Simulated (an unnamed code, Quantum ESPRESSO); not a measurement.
# Ag3TeBr (invented, antiperovskite type): band edges in two programs, part 2 of 4

How far can the band-edge numbers of Ag3TeBr (invented, antiperovskite type) be trusted? Compute them twice, with different programs.

Quantum ESPRESSO 7.5 and the unnamed code; DFT PBE, scalar-relativistic, plane waves, SSSP efficiency pseudopotentials (the session's first sound run).

So far, gap on the ground-state mesh (eV): step 2 (ground state, Quantum ESPRESSO) 1.27.

## Step 3: Bands over the whole zone, Quantum ESPRESSO

A mesh of 10×10×10 points at fixed density shows where the extrema lie and feeds the interpolation.

nscf.in

```
&CONTROL
  verbosity = 'high'
  calculation = 'nscf'
  prefix      = 'x'
  outdir      = './tmp'
  pseudo_dir  = './pseudo'
/
&SYSTEM
  nbnd = 46
  ibrav       = 0
  nat         = 5
  ntyp        = 3
  ecutwfc     = 45.0
  ecutrho     = 360.0
  occupations = 'smearing'
  smearing    = 'mv'
  degauss     = 0.02
/
&ELECTRONS
  diago_full_acc = .true.
  diago_thr_init = 1.0d-9
  conv_thr         = 1.0d-12
  mixing_beta      = 0.7
  electron_maxstep = 100
/
ATOMIC_SPECIES
 Br     79.9040  Br.upf
 Te    127.6000  Te.upf
 Ag    107.8682  Ag.upf
CELL_PARAMETERS angstrom
     5.369742686    0.000000000    0.000000000
     0.000000000    5.369742686    0.000000000
     0.000000000    0.000000000    5.369742686
ATOMIC_POSITIONS crystal
 Br     0.000000000   0.000000000   0.000000000
 Te     0.500000000   0.500000000   0.500000000
 Ag     0.500000000   0.500000000   0.000000000
 Ag     0.500000000   0.000000000   0.500000000
 Ag     0.000000000   0.500000000   0.500000000
K_POINTS automatic
 10 10 10 0 0 0
```

The run is started by

```
$ OMP_NUM_THREADS=1 mpirun -n 4 pw.x -nk 4 -in nscf.in > nscf.out
```

Output:

```text
[banner, memory and clock lines left out]
Program PWSCF v.7.5

     Atomic positions and unit cell read from directory:
     ./tmp/x.save/

     Message from routine setup:
     using ibrav=0 with symmetry is DISCOURAGED, use correct ibrav instead

     G-vector sticks info

     bravais-lattice index     =            0
     lattice parameter (alat)  =      10.1473  a.u.
     unit-cell volume          =    1044.8574 (a.u.)^3
     number of atoms/cell      =            5
     number of atomic types    =            3
     number of electrons       =        70.00
     number of Kohn-Sham states=           46
     kinetic-energy cutoff     =      45.0000  Ry
     charge density cutoff     =     360.0000  Ry
     Exchange-correlation= PBE
                           (   1   4   3   4   0   0   0)

     celldm(1)=  10.147343  celldm(2)=   0.000000  celldm(3)=   0.000000
     celldm(4)=   0.000000  celldm(5)=   0.000000  celldm(6)=   0.000000

     crystal axes: (cart. coord. in units of alat)
               a(1) = (   1.000000   0.000000   0.000000 )
               a(2) = (   0.000000   1.000000   0.000000 )
               a(3) = (   0.000000   0.000000   1.000000 )

     reciprocal axes: (cart. coord. in units 2 pi/alat)
               b(1) = (  1.000000  0.000000  0.000000 )
               b(2) = (  0.000000  1.000000  0.000000 )
               b(3) = (  0.000000  0.000000  1.000000 )

     PseudoPot. # 1 for Br read from file:
     ./pseudo/Br.upf
     Pseudo is Ultrasoft + core correction, Zval =  7.0
     Using radial grid of  879 points,  6 beta functions with:
                l(1) =   0
                l(2) =   0
                l(3) =   1
                l(4) =   1
                l(5) =   2
                l(6) =   2
     Q(r) pseudized with  8 coefficients,  rinner =    1.100   1.100   1.100
                                                       1.100   1.100

     PseudoPot. # 2 for Te read from file:
     ./pseudo/Te.upf
     Pseudo is Ultrasoft + core correction, Zval =  6.0
     Using radial grid of  891 points,  5 beta functions with:
                l(1) =   0
                l(2) =   0
                l(3) =   1
                l(4) =   1
                l(5) =   2
     Q(r) pseudized with  6 coefficients,  rinner =    1.800   1.800   1.800
                                                       1.800   1.800

     PseudoPot. # 3 for Ag read from file:
     ./pseudo/Ag.upf
     Pseudo is Norm-conserving, Zval = 19.0
     Using radial grid of 1398 points,  6 beta functions with:
                l(1) =   0
                l(2) =   0
                l(3) =   1
                l(4) =   1
                l(5) =   2
                l(6) =   2

     atomic species   valence    mass     pseudopotential
     Br                7.00    79.90400     Br( 1.00)
     Te                6.00   127.60000     Te( 1.00)
     Ag               19.00   107.86820     Ag( 1.00)

     48 Sym. Ops., with inversion, found

   Cartesian axes

     site n.     atom                  positions (alat units)
         1        Br     tau(   1) = (   0.0000000   0.0000000   0.0000000  )
         2        Te     tau(   2) = (   0.5000000   0.5000000   0.5000000  )
         3        Ag     tau(   3) = (   0.5000000   0.5000000   0.0000000  )
         4        Ag     tau(   4) = (   0.5000000   0.0000000   0.5000000  )
         5        Ag     tau(   5) = (   0.0000000   0.5000000   0.5000000  )

   Crystallographic axes

     site n.     atom                  positions (cryst. coord.)
         1        Br     tau(   1) = (  0.0000000  0.0000000  0.0000000  )
         2        Te     tau(   2) = (  0.5000000  0.5000000  0.5000000  )
         3        Ag     tau(   3) = (  0.5000000  0.5000000  0.0000000  )
         4        Ag     tau(   4) = (  0.5000000  0.0000000  0.5000000  )
         5        Ag     tau(   5) = (  0.0000000  0.5000000  0.5000000  )

     number of k points=    56  Marzari-Vanderbilt smearing, width (Ry)=  0.0200
                       cart. coord. in units 2pi/alat
        k(    1) = (   0.0000000   0.0000000   0.0000000), wk =   0.0020000
        k(    2) = (   0.0000000   0.0000000   0.1000000), wk =   0.0120000
        k(    3) = (   0.0000000   0.0000000   0.2000000), wk =   0.0120000
        k(    4) = (   0.0000000   0.0000000   0.3000000), wk =   0.0120000
        k(    5) = (   0.0000000   0.0000000   0.4000000), wk =   0.0120000
        k(    6) = (   0.0000000   0.0000000  -0.5000000), wk =   0.0060000
        [...]

                       cryst. coord.
        k(    1) = (   0.0000000   0.0000000   0.0000000), wk =   0.0020000
        k(    2) = (   0.0000000   0.0000000   0.1000000), wk =   0.0120000
        k(    3) = (   0.0000000   0.0000000   0.2000000), wk =   0.0120000
        k(    4) = (   0.0000000   0.0000000   0.3000000), wk =   0.0120000
        k(    5) = (   0.0000000   0.0000000   0.4000000), wk =   0.0120000
        k(    6) = (   0.0000000   0.0000000  -0.5000000), wk =   0.0060000
        [...]

     Dense  grid:   120473 G-vectors     FFT dimensions: (  64,  64,  64)

     Smooth grid:    42691 G-vectors     FFT dimensions: (  45,  45,  45)

     The potential is recalculated from file :
     ./tmp/x.save/charge-density

     Starting wfcs are   38 randomized atomic wfcs +    8 random wfcs

     Band Structure Calculation
     Davidson diagonalization with overlap

     Computing kpt #:     1  of    14 on this pool

     Computing kpt #:     2  of    14 on this pool

     Computing kpt #:     3  of    14 on this pool

     Computing kpt #:     4  of    14 on this pool

     Computing kpt #:     5  of    14 on this pool

     Computing kpt #:     6  of    14 on this pool

     Computing kpt #:     7  of    14 on this pool

     Computing kpt #:     8  of    14 on this pool

     Computing kpt #:     9  of    14 on this pool

     Computing kpt #:    10  of    14 on this pool

     Computing kpt #:    11  of    14 on this pool

     Computing kpt #:    12  of    14 on this pool

     Computing kpt #:    13  of    14 on this pool

     Computing kpt #:    14  of    14 on this pool

     ethr =  1.00E-09,  avg # of iterations = 37.6

     End of band structure calculation

          k = 0.0000 0.0000 0.0000 (  5377 PWs)   bands (ev):

   -84.9933 -84.9931 -84.9931 -48.5997 -48.5997 -48.5997 -48.3876 -48.3876
   -48.3876 -48.3873 -48.3873 -48.3873  -6.8614  -5.7162   2.1837   2.1837
     2.1837   2.3609   2.3609   2.7421   2.7421   2.9619   2.9619   2.9619
     2.9759   2.9759   2.9759   3.0637   3.1716   3.3322   3.3322   3.3322
     5.1555   5.1555   5.1555   7.0518   7.7268   7.7268  13.2709  13.2709
    13.2709  13.2851  13.2851  13.2851  14.5205  14.5205

          k = 0.0000 0.0000 0.1000 (  5337 PWs)   bands (ev):

   -84.9933 -84.9931 -84.9931 -48.5997 -48.5997 -48.5997 -48.3876 -48.3876
   -48.3876 -48.3874 -48.3874 -48.3873  -6.8590  -5.6986   2.1255   2.1754
     2.1754   2.1858   2.3613   2.7408   2.7528   2.8438   2.8438   2.9621
     2.9680   2.9695   2.9695   2.9740   3.1641   3.4890   3.4890   3.5247
     5.0841   5.1618   5.1618   7.2641   7.7467   7.9083  12.8989  12.9242
    12.9242  13.1370  13.1828  13.1828  14.5528  14.9884

          k = 0.0000 0.0000 0.2000 (  5318 PWs)   bands (ev):

   -84.9933 -84.9931 -84.9931 -48.5997 -48.5997 -48.5996 -48.3876 -48.3876
   -48.3876 -48.3874 -48.3874 -48.3873  -6.8530  -5.6511   1.6406   2.1499
     2.1499   2.1915   2.3626   2.6798   2.6798   2.7297   2.7828   2.9102
     2.9551   2.9551   2.9621   2.9685   3.1421   3.7326   3.7598   3.7598
     4.9481   5.1738   5.1738   7.6274   7.8019   8.5586  12.2642  12.3966
    12.3966  12.7999  12.9342  12.9342  14.6494  15.5137

          k = 0.0000 0.0000 0.3000 (  5302 PWs)   bands (ev):

   -84.9933 -84.9932 -84.9931 -48.5997 -48.5997 -48.5995 -48.3876 -48.3876
   -48.3876 -48.3874 -48.3874 -48.3873  -6.8456  -5.5895   1.1731   2.1117
     2.1117   2.1983   2.3640   2.5645   2.5645   2.7008   2.8265   2.8951
     2.9378   2.9378   2.9616   2.9622   3.1085   3.8521   4.0274   4.0274
     4.8299   5.1770   5.1770   7.8780   7.9337   9.5839  11.7083  11.9711
    11.9711  12.4768  12.6498  12.6498  14.8067  15.8299

     [... levels at further points cut ...]
          k =-0.5000-0.5000-0.5000 (  5400 PWs)   bands (ev):

   -84.9932 -84.9932 -84.9932 -48.6029 -48.5977 -48.5977 -48.3886 -48.3886
   -48.3886 -48.3863 -48.3863 -48.3863  -6.8218  -5.0153   0.4493   0.4493
     0.4493   2.5596   2.5596   2.5596   2.6046   2.6046   2.6046   2.7887
     3.0484   3.0484   3.0756   3.0756   3.0756   4.5369   4.5369   4.5369
     4.9066   4.9066   4.9066   9.7586   9.7586   9.7586  12.2187  12.2187
    12.2187  13.2538  13.2538  13.4345  14.7404  16.9102

     the Fermi energy is     6.7096 ev
     (compare with:     6.6716 eV, computed in scf)

     XML data file, pseudopotentials, collected wavefunctions
```

Hardware: 4 MPI ranks of Intel Xeon Platinum 8488C (Sapphire Rapids), shared host.

Numbers from this step:

- gap on the band mesh: 1.271 eV

[end of part 2 of 4]

[Launcher and loader lines and one remark on files are left out of these logs.]

[Logs are printed without paths, hosts, clocks, repeated set-up lines and the standing remarks that a program may print on its own settings, such as how far it seeks lower states.]

[Hosts, paths, dates, database ids (printed as entryN), source tags and the programs' standing remarks are cut or masked in the printed files.]
